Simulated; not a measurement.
Records of electronic-structure calculations.

### Lattice dynamics of AlBiSe3 (model cell, started as cubic perovskite with Al in the octahedra)

It takes space group Pm-3m (No. 221, cubic). The conventional cell has a = 4.853 Å, b = 4.853 Å, c = 4.853 Å, α = 90.00°, β = 90.00°, γ = 90.00°. Nearest to Bi lie 12 Se at 3.43 Å. Nearest to Al lie 6 Se at 2.43 Å. Se has 2 Al at 2.43 Å and 4 Bi at 3.43 Å nearest. Farther neighbours and most contacts between anions are not listed.

```
Bi Al Se
1.0
     4.85300    0.00000    0.00000
     0.00000    4.85300    0.00000
     0.00000    0.00000    4.85300
Bi Al Se
1 1 3
Direct
  0.00000 0.00000 0.00000
  0.50000 0.50000 0.50000
  0.50000 0.50000 0.00000
  0.50000 0.00000 0.50000
  0.00000 0.50000 0.50000
```

```yaml
method: DFT PBEsol, scalar-relativistic, plane waves, PAW
program: unnamed code
settings_of_one_run: cutoff 420 eV, 6×6×6 k-mesh, 2×2×2 q-mesh, Methfessel-Paxton occupations, smearing width 0.15 eV
cost: 3 runs, 1.8 min in all on 8 threads of Intel Xeon 6975P-C (Granite Rapids), shared host (the runs of this entry)
notes: The structure was built from a prototype and need not be the compound’s stable phase. The program’s warnings: eigensolver not converged and vibrations at or below zero. With no gap, or one that is small against the smearing, the frequencies hang on the k mesh and the smearing, most of all near Kohn anomalies. Spin-orbit coupling is left out, which can matter for the heavy elements here. A phonon run warned that its eigensolver left some bands unconverged in a pass. The starting cell was built on a prototype and not taken from a measurement, so the phase need not exist. These are harmonic frequencies at zero temperature: anharmonic shifts, linewidths and thermal expansion are left out.
space_group_after_relaxation_within_0p01_a: Pm-3m
volume_per_atom: 22.9 Å³
electronic_character: no gap on this mesh
highest_optical_mode_at_the_zone_centre_no_lo_to_term: 340 cm⁻¹
lowest_optical_zone_centre_mode: -114 cm⁻¹
lowest_mode_on_the_q_mesh_acoustic_modes_at_gamma_apart: -157 cm⁻¹
highest_frequency_on_the_path_or_at_a_solved_wavevector: 341 cm⁻¹
imaginary_modes_on_the_2x2x2_q_mesh: yes
```

Modes are clearly imaginary (beyond 10i cm⁻¹) at 4 of the 4 irreducible wavevectors, most at q = (0, -0.5, -0.5) (156.9i cm⁻¹), so this structure is not a minimum of the energy. The optical modes at Γ span -114 to 340 cm⁻¹ (negative means imaginary).

[Logs are printed without paths, hosts, clocks, repeated set-up lines and the standing remarks that a program may print on its own settings, such as how far it seeks lower states.]

[Hosts, paths, dates, database ids (printed as entryN), source tags and the programs' standing remarks are cut or masked in the printed files.]
